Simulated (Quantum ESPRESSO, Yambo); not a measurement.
# Excitons of HfS2 (1T monolayer): kernels and approximations, part 3 of 4

Wanted: excitons and ε₂ of HfS2 (1T monolayer), with cost.

Quantum ESPRESSO 7.5 and Yambo 5.3.0; PBE and many-body steps on it, plane waves. Known limits of the many-body steps: not at the basis limit; no spin-orbit coupling; bindings not settled in the k mesh.

So far. Step 10 (Finite momentum (q 3)): The lowest state lies at 2.384 eV.

## Step 12: Kernel block larger than the screening

Level of this step: Bethe-Salpeter equation on PBE with a scissors shift, plane waves, norm-conserving pseudopotentials (Yambo).

bse9.in reads:

```
optics
bss
bse
em1s
dipoles
rim_cut
rim_w
RandQpts= 3000000
RandGvec= 100 RL
CUTGeo= "slab z"
RandGvecW= 9 RL
Chimod= "HARTREE"
BSKmod= "SEX"
BSEmod= "resonant"
BSSmod= "d"
BSENGexx= 30 Ry
BSENGBlk= 30 Ry
% BSEQptR
 1 | 1 |
%
% BSEBands
 10 | 15 |
%
% BEnRange
 0 | 7 | eV
%
% BDmRange
 0.1 | 0.1 | eV
%
BEnSteps= 141
% BLongDir
 1 | 0 | 0 |
%
% BndsRnXs
 1 | 70 |
%
NGsBlkXs= 6 Ry
% LongDrXs
 1 | 1 | 0 |
%
% KfnQP_E
 1.888 | 1.0 | 1.0 |
%
WRbsWF
```

On the command line:

```console
$ OMP_NUM_THREADS=1 mpirun -n 8 yambo -F bse9.in -J bse9,bse2_W -C bse9 > bse9.log
```

What it wrote:

```text
 Yambo, version 5.3.0

 [02] CORE Variables Setup
 =========================

  [... cell, symmetries and grids as in the set-up ...]

  [02.05] Energies & Occupations
  ==============================

  [X] === General ===
  [X] Electronic Temperature                        :  0.000000  0.000000 [eV K]
  [X] Bosonic    Temperature                        :  0.000000  0.000000 [eV K]
  [X] Finite Temperature mode                       : no
  [X] El. density                                   :  0.12998E+24 [cm-3]
  [X] Fermi Level                                   : -1.496327 [eV]

  [X] === Gaps and Widths ===
  [X] Conduction Band Min                           :  1.332934 [eV]
  [X] Valence Band Max                              :  0.000000 [eV]
  [X] Filled Bands                                  :  12
  [X] Empty Bands                                   :   13  138
  [X] Direct Gap                                    :  2.101190 [eV]
  [X] Direct Gap localized at k                     :  1
  [X] Indirect Gap                                  :  1.332934 [eV]
  [X] Indirect Gap between kpts                     :   1   4
  [X] Last valence band width                       :  1.727532 [eV]
  [X] 1st conduction band width                     :  1.477326 [eV]

 [03] Transferred momenta grid and indexing
 ==========================================

 IBZ Q-points                                      :   7
 BZ  Q-points                                      :   36

 K/Q-points units:
 rlu = crystal or reduced units; cc = cartesian coordinates; iku = interal k-units

 Q [1]          [rlu]:  0.000000  0.000000  0.000000
 Q [2]          [rlu]:  0.92093E-17  0.16667       0.0000
 Q [3]          [rlu]:  0.18419E-16  0.33333       0.0000
[...]
Eqp @ K [1]
  -61.99876 -30.62630 -30.52301 -30.52301 -12.75723 -11.37356  -3.97816  -2.58542
   -2.58542    -0.828345    -0.253230E-8   0.00000      3.98919      3.98919      4.73524      7.20846
    7.61494   7.61494   7.94860   8.19385   8.55291  10.20876  10.96524  11.62236
  Eqp @ K [2]
[...]
Eqp @ K [3]
[...]
Eqp @ K [4]
[...]
Eqp @ K [5]
[...]
Eqp @ K [6]
[...]
Eqp @ K [7]
[...]
-3.354380 -1.799642 -1.799642 -1.727532  4.698261  5.541122  5.541122  7.813808
    7.81381   9.82433  11.00955  11.07514  11.07514  12.12856  12.43930  12.43930

 [07] Dipoles
 ============

  [07.01] Setup: observables and procedures
  =========================================

  [WARNING] [r,Vnl^pseudo] included in position and velocity dipoles.

  [WARNING] In case H contains other non local terms, these are neglected

 [08] Static Dielectric Matrix
 =============================

 [09] Bethe Salpeter Equation driver
 ===================================

 [WARNING] Coulomb cutoff at q=0. Default/Suggested Lkind= bar

  [09.01] Bethe Salpeter Equation @q1
  ===================================

   [09.01.01] Transition pre-analysis @q1
   ======================================

   [09.01.02] Transition Groups build-up @q1
   =========================================

   [BSK] Transition groups (total):  28
   [BSK] Size (resonant):   324
   [BSK]         (total):   324
   [BSK] N. of matrices :  1

   [09.01.03] Loading Dipoles @q1
   ==============================

   [RD./bse2_W//ndb.dipoles]-------------------------------------------------------
    Brillouin Zone Q/K grids (IBZ/BZ)                :    7   36    7   36
    RL vectors                                       :   9439 [WF]
    Electronic Temperature                           :  0.000000 [K]
    Bosonic    Temperature                           :  0.000000 [K]
    DIP band range                                   :    1   70

[ERROR] STOP signal received while in[09.01.05.02] Screened interaction header I/O
[ERROR] Using screening with less G than Weh interaction
```

Hardware: 8 MPI ranks of Arm Neoverse V1, shared host.

The run stopped with an error.

The program's words: [ERROR] STOP signal received while in[09.01.05.02] Screened interaction header I/O [ERROR] Using screening with less G than Weh interaction

The fault put into this input: kernel block larger than the screening.

## Step 13: Empty states on the mesh, 9×9×1 mesh, 44 bands

This step: Quantum ESPRESSO 7.5; DFT, PBE, plane waves, norm-conserving pseudopotentials.

pw.in reads:

```
&control
  calculation = 'nscf'
  prefix = 'x'
  outdir = 'o'
  pseudo_dir = 'pseudo'
/
&system
  ibrav = 0
  nat = 3
  ntyp = 2
  ecutwfc = 50.0
  nbnd = 44
  force_symmorphic = .true.
/
&electrons
  conv_thr = 1e-9
  electron_maxstep = 80
  diago_full_acc = .true.
  diago_thr_init = 5e-6
/
ATOMIC_SPECIES
  Hf 178.49 Hf.upf
  S 32.06 S.upf
CELL_PARAMETERS angstrom
  3.6503445249 -0.0000000002 0.0000000000
  -1.8251722622 3.1612910912 0.0000000000
  0.0000000000 0.0000000000 16.0000000000
ATOMIC_POSITIONS crystal
  Hf 0.0000000000 0.0000000000 0.5000000000
  S 0.3333333333 0.6666666667 0.5903232012
  S 0.6666666667 0.3333333333 0.4096767988
K_POINTS automatic
  9 9 1 0 0 0
```

On the command line:

```console
$ OMP_NUM_THREADS=1 mpirun -n 8 pw.x -nk 4 -in pw.in > pw.out
```

What it wrote:

```text
[banner, memory and clock lines left out]
Program PWSCF v.7.5 starts

     Atomic positions and unit cell read from directory:
     o/x.save/

     Message from routine setup:
     using ibrav=0 with symmetry is DISCOURAGED, use correct ibrav instead

     bravais-lattice index     =            0
     lattice parameter (alat)  =       6.8982  a.u.
     unit-cell volume          =    1245.9911 (a.u.)^3
     number of atoms/cell      =            3
     number of atomic types    =            2
     number of electrons       =        24.00
[...]
18.1035  19.3337  19.3337  19.5440

          k = 0.0000 0.1283 0.0000 (  7459 PWs)   bands (ev):

[...]
17.4838  18.1154  18.1489  18.1860

          k = 0.0000 0.2566 0.0000 (  7429 PWs)   bands (ev):

[...]
9.4083   9.7163  10.2440  11.0345  11.3642  11.5181  11.9194  12.6464
    13.3645  13.9566  14.5315  15.0323  15.3046  15.7571  16.1956  16.4957
    17.0169  17.0619  17.4265  17.5289

          k = 0.0000 0.3849 0.0000 (  7430 PWs)   bands (ev):

     [... further k-points ...]

     highest occupied, lowest unoccupied level (ev):    -1.4963   -0.1440

     XML data file, pseudopotentials, collected wavefunctions
```

Run time: 4.7 s. Hardware: 8 MPI ranks; peak memory 0.51 GiB.

Numbers from this step:

* gap: 1.352 eV
* k of the valence top: 0, 0, 0
* k of the conduction bottom: 0, 0.4444, 0
* least direct gap: 2.101 eV
* k points computed: 12
* lowest point of the top converged band, above the valence top: 18.01 eV

On this mesh the gap is 1.352 eV.

## Step 14: Conversion and set-up

This step: Yambo 5.3.0; conversion and set-up on PBE, plane waves, norm-conserving pseudopotentials.

On the command line:

```console
$ (cd o/x.save; p2y > p2y.log; mv SAVE ../..); yambo > setup.log
```

What it wrote:

```text
 Yambo, version 5.3.0

 [02] CORE Variables Setup
 =========================

  [02.01] Unit cells
  ==================

  Cell kind             :  HCP
  Atoms in the cell     :  Hf  S
  number of Hf atoms    :  1
  number of S  atoms    :  2

  List of atomic masses
  Mass of Hf    :  178.4900
  Mass of S     :  32.06000

  List of atomic coordinates    : [cc]
  Hf1       :   0.00000   0.00000  15.11781  order 1
  S1       : -0.29953E-10   3.9826       17.849      order 2
  S2       :   3.44908   1.99132  12.38683  order 3

[...]
K/Q-points units:
 rlu = crystal or reduced units; cc = cartesian coordinates; iku = interal k-units

 Q [ 1]         [rlu]:  0.000000  0.000000  0.000000
 Q [ 2]         [rlu]:  0.61395E-17  0.11111       0.0000
 Q [ 3]         [rlu]:  0.12279E-16  0.22222       0.0000
[...]
Q [ 8]         [rlu]:  0.111111  0.333333  0.000000
 Q [ 9]         [rlu]:  0.111111  0.444444  0.000000
 Q [10]         [rlu]:  0.222222  0.222222  0.000000
 Q [11]         [rlu]:  0.222222  0.333333  0.000000
 Q [12]         [rlu]:  0.333333  0.333333  0.000000

  [03.01] X indexes
  =================

   [03.01.01] Sigma indexes
   ========================

 [06] Game Over & Game summary
```

## Step 15: k mesh (9×9×1)

This step: Bethe-Salpeter equation on PBE with a scissors shift, plane waves, norm-conserving pseudopotentials.

bse10.in reads:

```
optics
bss
bse
em1s
dipoles
rim_cut
rim_w
RandQpts= 3000000
RandGvec= 100 RL
CUTGeo= "slab z"
RandGvecW= 9 RL
Chimod= "HARTREE"
BSKmod= "SEX"
BSEmod= "resonant"
BSSmod= "d"
BSENGexx= 30 Ry
BSENGBlk= 4 Ry
% BSEQptR
 1 | 1 |
%
% BSEBands
 8 | 15 |
%
% BEnRange
 0 | 8 | eV
%
% BDmRange
 0.1 | 0.1 | eV
%
BEnSteps= 161
% BLongDir
 1 | 0 | 0 |
%
% BndsRnXs
 1 | 44 |
%
NGsBlkXs= 4 Ry
% LongDrXs
 1 | 1 | 0 |
%
% KfnQP_E
 1.888 | 1.0 | 1.0 |
%
WRbsWF
```

On the command line:

```console
$ OMP_NUM_THREADS=1 mpirun -n 8 yambo -F bse10.in -J bse10 -C bse10 > bse10.log
```

What it wrote:

```text
 Yambo, version 5.3.0

 [02] CORE Variables Setup
 =========================

  [... cell, symmetries and grids as in the set-up ...]

  [02.05] Energies & Occupations
  ==============================

  [X] === General ===
  [X] Electronic Temperature                        :  0.000000  0.000000 [eV K]
  [X] Bosonic    Temperature                        :  0.000000  0.000000 [eV K]
  [X] Finite Temperature mode                       : no
  [X] El. density                                   :  0.12998E+24 [cm-3]
[...]
< -Wc [G = 7,G`=0] > 0.683033E-4  0.00000 * < -Wc [G = 8,G`=0] >-0.131636E-4  0.00000
     < -Wc [G = 9,G`=0] >-0.131654E-4  0.00000

    [09.01.05.04] Screened interaction header I/O
    =============================================

    [09.01.05.05] Main kernel loop
    ==============================

    [09.01.05.06] Wave-Function Phases
    ==================================

    [BSE] WF phases found       :  84.02778 [o/o]

   [09.01.06] BSE solver(s) @q1
   ============================

   [SLK-Digonalization]  Pools        :  2
   [SLK-Digonalization]  BLACS grid   :  2  2

   [09.01.07] Diago Solver @q1
   ===========================

 [12] Game Over & Game summary
```

Numbers from this step:

```yaml
transitions_in_the_window: 1215
direct_gap_of_the_transition_levels: 3.989 eV
lowest_state: 3.085 eV
first_strong_exciton_over_a_fiftieth_of_the_strongest_listed: 3.125 eV
binding_of_the_lowest_state_below_the_direct_gap: 0.9039 eV
```

The lowest state lies at 3.085 eV, 0.904 eV under the direct gap.

The window of bands is narrower than in the first exciton run, so this row is not like for like with it.

## Step 16: Empty states on the mesh, 12×12×1 mesh, 44 bands

This step: Quantum ESPRESSO 7.5; DFT, PBE, plane waves, norm-conserving pseudopotentials.

pw.in: that of step 13 with these lines changed.

```diff
@@ -32,2 +32,2 @@
 K_POINTS automatic
-  9 9 1 0 0 0
+  12 12 1 0 0 0
```

On the command line:

```console
$ OMP_NUM_THREADS=1 mpirun -n 8 pw.x -nk 4 -in pw.in > pw.out
```

What it wrote:

```text
[banner, memory and clock lines left out]
Program PWSCF v.7.5 starts

     Atomic positions and unit cell read from directory:
     o/x.save/

     Message from routine setup:
     using ibrav=0 with symmetry is DISCOURAGED, use correct ibrav instead

     bravais-lattice index     =            0
     lattice parameter (alat)  =       6.8982  a.u.
     unit-cell volume          =    1245.9911 (a.u.)^3
     number of atoms/cell      =            3
     number of atomic types    =            2
     number of electrons       =        24.00
[...]
18.1035  19.3337  19.3337  19.5440

          k = 0.0000 0.0962 0.0000 (  7461 PWs)   bands (ev):

[...]
17.6451  18.2759  18.4107  18.4977

          k = 0.0000 0.1925 0.0000 (  7435 PWs)   bands (ev):

[...]
9.1899   9.6317  10.4069  11.4067  11.5965  11.7720  12.2586  12.5354
    13.8474  14.4563  15.2269  15.2840  15.4182  16.0408  16.3108  17.0127
    17.3049  17.4806  17.5419  17.8143

          k = 0.0000 0.2887 0.0000 (  7403 PWs)   bands (ev):

     [... further k-points ...]

     highest occupied, lowest unoccupied level (ev):    -1.4963   -0.1634

     XML data file, pseudopotentials, collected wavefunctions
```

The job ended after 7.1 s (8 MPI ranks; peak memory 0.51 GiB; 56 s of CPU time).

Numbers from this step:

* gap: 1.333 eV
* k of the valence top: 0, 0, 0
* k of the conduction bottom: 0, -0.5, 0
* least direct gap: 2.101 eV
* k points computed: 19
* lowest point of the top converged band, above the valence top: 17.90 eV

On this mesh the gap is 1.333 eV.

## Step 17: Conversion and set-up

This step: Yambo 5.3.0; conversion and set-up on PBE, plane waves, norm-conserving pseudopotentials.

On the command line:

```console
$ (cd o/x.save; p2y > p2y.log; mv SAVE ../..); yambo > setup.log
```

What it wrote:

```text
 Yambo, version 5.3.0

 [02] CORE Variables Setup
 =========================

  [02.01] Unit cells
  ==================

  Cell kind             :  HCP
  Atoms in the cell     :  Hf  S
  number of Hf atoms    :  1
  number of S  atoms    :  2

  List of atomic masses
  Mass of Hf    :  178.4900
  Mass of S     :  32.06000

  List of atomic coordinates    : [cc]
  Hf1       :   0.00000   0.00000  15.11781  order 1
  S1       : -0.29953E-10   3.9826       17.849      order 2
  S2       :   3.44908   1.99132  12.38683  order 3

[...]
rlu = crystal or reduced units; cc = cartesian coordinates; iku = interal k-units

 Q [ 1]         [rlu]:  0.000000  0.000000  0.000000
 Q [ 2]         [rlu]:  0.46046E-17  0.83333E-01   0.0000
 Q [ 3]         [rlu]:  0.92093E-17  0.16667       0.0000
[...]
Q [ 8]         [rlu]:  0.083333  0.083333  0.000000
 Q [ 9]         [rlu]:  0.083333  0.166667  0.000000
 Q [10]         [rlu]:  0.083333  0.250000  0.000000
     [... 7 further rows ...]
 Q [18]         [rlu]:  0.250000  0.333333  0.000000
 Q [19]         [rlu]:  0.333333  0.333333  0.000000

  [03.01] X indexes
  =================

   [03.01.01] Sigma indexes
   ========================

 [06] Game Over & Game summary
```

## Step 18: k mesh (12×12×1)

This step: Bethe-Salpeter equation on PBE with a scissors shift, plane waves, norm-conserving pseudopotentials.

bse11.in, as its differences from bse10.in of step 15:

```diff
@@ -21,6 +21,6 @@
 % BSEBands
- 8 | 15 |
+ 10 | 15 |
 %
 % BEnRange
- 0 | 8 | eV
+ 0 | 7 | eV
 %
@@ -29,3 +29,3 @@
 %
-BEnSteps= 161
+BEnSteps= 141
 % BLongDir
```

On the command line:

```console
$ OMP_NUM_THREADS=1 mpirun -n 8 yambo -F bse11.in -J bse11 -C bse11 > bse11.log
```

What it wrote:

```text
 Yambo, version 5.3.0

 [02] CORE Variables Setup
 =========================

  [... cell, symmetries and grids as in the set-up ...]

  [02.05] Energies & Occupations
  ==============================

  [X] === General ===
  [X] Electronic Temperature                        :  0.000000  0.000000 [eV K]
  [X] Bosonic    Temperature                        :  0.000000  0.000000 [eV K]
  [X] Finite Temperature mode                       : no
  [X] El. density                                   :  0.12998E+24 [cm-3]
[...]
< -Wc [G = 7,G`=0] > 0.442919E-4  0.00000 * < -Wc [G = 8,G`=0] >-0.619612E-5  0.00000
     < -Wc [G = 9,G`=0] >-0.619673E-5  0.00000

    [09.01.05.04] Screened interaction header I/O
    =============================================

    [09.01.05.05] Main kernel loop
    ==============================

    [09.01.05.06] Wave-Function Phases
    ==================================

    [BSE] WF phases found       :  87.71930 [o/o]

   [09.01.06] BSE solver(s) @q1
   ============================

   [SLK-Digonalization]  Pools        :  2
   [SLK-Digonalization]  BLACS grid   :  2  2

   [09.01.07] Diago Solver @q1
   ===========================

 [12] Game Over & Game summary
```

Numbers from this step:

| Item | Value |
| --- | --- |
| transitions in the window | 1296 |
| direct gap of the transition levels | 3.989 eV |
| lowest state | 3.167 eV |
| first strong exciton (over a fiftieth of the strongest listed) | 3.173 eV |
| binding of the lowest state below the direct gap | 0.8218 eV |

The lowest state lies at 3.167 eV, 0.822 eV under the direct gap.

The Im polarisability of the sheet has structure finer than the step of the table below, so its rows give means over 0.25 eV, whole bins alone (the curve runs from 0 to 7 eV). Peaks (eV: height): BSE 3.400: 33.0; no electron-hole interaction 4.400: 21.8, 4.950: 14.2.

Sheet polarisability (bohr); field along x; broadening 0.1 eV; transition window only. Limits: finite bands, cutoff and mesh; no spin-orbit coupling; exciton not shown settled in the k mesh. The Im polarisability of the sheet by photon energy; means over each step:

```tsv
photon energy (eV)	BSE	no electron-hole interaction
0.25	0.0683	0.0371
0.50	0.0801	0.0417
0.75	0.0955	0.0471
1.00	0.116	0.0537
1.25	0.144	0.0619
1.50	0.184	0.0721
1.75	0.243	0.0852
2.00	0.340	0.102
2.25	0.512	0.126
2.50	0.872	0.159
2.75	1.87	0.207
3.00	7.40	0.284
3.25	26.5	0.421
3.50	20.2	0.709
3.75	6.41	1.65
4.00	3.93	5.60
4.25	3.04	15.6
4.50	1.69	16.8
4.75	1.43	10.5
5.00	2.42	12.1
5.25	2.76	4.56
5.50	3.24	2.34
5.75	4.16	2.37
6.00	4.17	2.78
6.25	2.84	2.37
6.50	1.51	3.65
6.75	1.17	2.44
```

The window of bands is narrower than in the first exciton run, so this row is not like for like with it.

## Step 19: Empty states on the mesh, 15×15×1 mesh, 44 bands

This step: Quantum ESPRESSO 7.5; DFT, PBE, plane waves, norm-conserving pseudopotentials.

pw.in: that of step 16 with these lines changed.

```diff
@@ -32,2 +32,2 @@
 K_POINTS automatic
-  12 12 1 0 0 0
+  15 15 1 0 0 0
```

On the command line:

```console
$ OMP_NUM_THREADS=1 mpirun -n 8 pw.x -nk 4 -in pw.in > pw.out
```

What it wrote:

```text
[banner, memory and clock lines left out]
Program PWSCF v.7.5 starts

     Atomic positions and unit cell read from directory:
     o/x.save/

     Message from routine setup:
     using ibrav=0 with symmetry is DISCOURAGED, use correct ibrav instead

     bravais-lattice index     =            0
     lattice parameter (alat)  =       6.8982  a.u.
     unit-cell volume          =    1245.9911 (a.u.)^3
     number of atoms/cell      =            3
     number of atomic types    =            2
     number of electrons       =        24.00
[...]
18.1035  19.3337  19.3337  19.5440

          k = 0.0000 0.0770 0.0000 (  7453 PWs)   bands (ev):

[...]
17.8824  18.2668  18.5365  18.7064

          k = 0.0000 0.1540 0.0000 (  7463 PWs)   bands (ev):

[...]
8.8799   9.8497  10.5498  11.3818  11.7496  11.9134  12.4674  12.6529
    13.9955  14.2656  15.2462  15.5109  15.9224  16.2237  16.4468  17.1839
    17.5180  17.7767  17.9008  18.0370

          k = 0.0000 0.2309 0.0000 (  7423 PWs)   bands (ev):

     [... further k-points ...]

     highest occupied, lowest unoccupied level (ev):    -1.4963   -0.1564

     XML data file, pseudopotentials, collected wavefunctions
```

Elapsed: 9.6 s, on 8 MPI ranks; peak memory 0.51 GiB; 76 s of CPU time.

This step gave:

* gap: 1.340 eV
* k of the valence top: 0, 0, 0
* k of the conduction bottom: 0, 0.4667, 0
* least direct gap: 2.101 eV
* k points computed: 27
* lowest point of the top converged band, above the valence top: 17.91 eV

On this mesh the gap is 1.340 eV.

## Step 20: Conversion and set-up

This step: Yambo 5.3.0; conversion and set-up on PBE, plane waves, norm-conserving pseudopotentials.

On the command line:

```console
$ (cd o/x.save; p2y > p2y.log; mv SAVE ../..); yambo > setup.log
```

What it wrote:

```text
 Yambo, version 5.3.0

 [02] CORE Variables Setup
 =========================

  [02.01] Unit cells
  ==================

  Cell kind             :  HCP
  Atoms in the cell     :  Hf  S
  number of Hf atoms    :  1
  number of S  atoms    :  2

  List of atomic masses
  Mass of Hf    :  178.4900
  Mass of S     :  32.06000

  List of atomic coordinates    : [cc]
  Hf1       :   0.00000   0.00000  15.11781  order 1
  S1       : -0.29953E-10   3.9826       17.849      order 2
  S2       :   3.44908   1.99132  12.38683  order 3

[...]
rlu = crystal or reduced units; cc = cartesian coordinates; iku = interal k-units

 Q [ 1]         [rlu]:  0.000000  0.000000  0.000000
 Q [ 2]         [rlu]:  0.36837E-17  0.66667E-01   0.0000
 Q [ 3]         [rlu]:  0.73674E-17  0.13333       0.0000
[...]
Q [ 8]         [rlu]:  0.25786E-16  0.46667       0.0000
 Q [ 9]         [rlu]:  0.066667  0.066667  0.000000
 Q [10]         [rlu]:  0.066667  0.133333  0.000000
     [... 15 further rows ...]
 Q [26]         [rlu]:  0.266667  0.333333  0.000000
 Q [27]         [rlu]:  0.333333  0.333333  0.000000

  [03.01] X indexes
  =================

   [03.01.01] Sigma indexes
   ========================

 [06] Game Over & Game summary
```

[end of part 3 of 4]

[Paths, hosts, dates, memory and timing lines, banners, echoed tables and standing remarks are left out of the program output.]

[Logs are printed without paths, hosts, clocks, repeated set-up lines and the standing remarks that a program may print on its own settings, such as how far it seeks lower states.]

[Runs of the session that timed out or met a known fault of the program may be left out.]

[Hosts, paths, dates, database ids (printed as entryN), source tags and the programs' standing remarks are cut or masked in the printed files.]
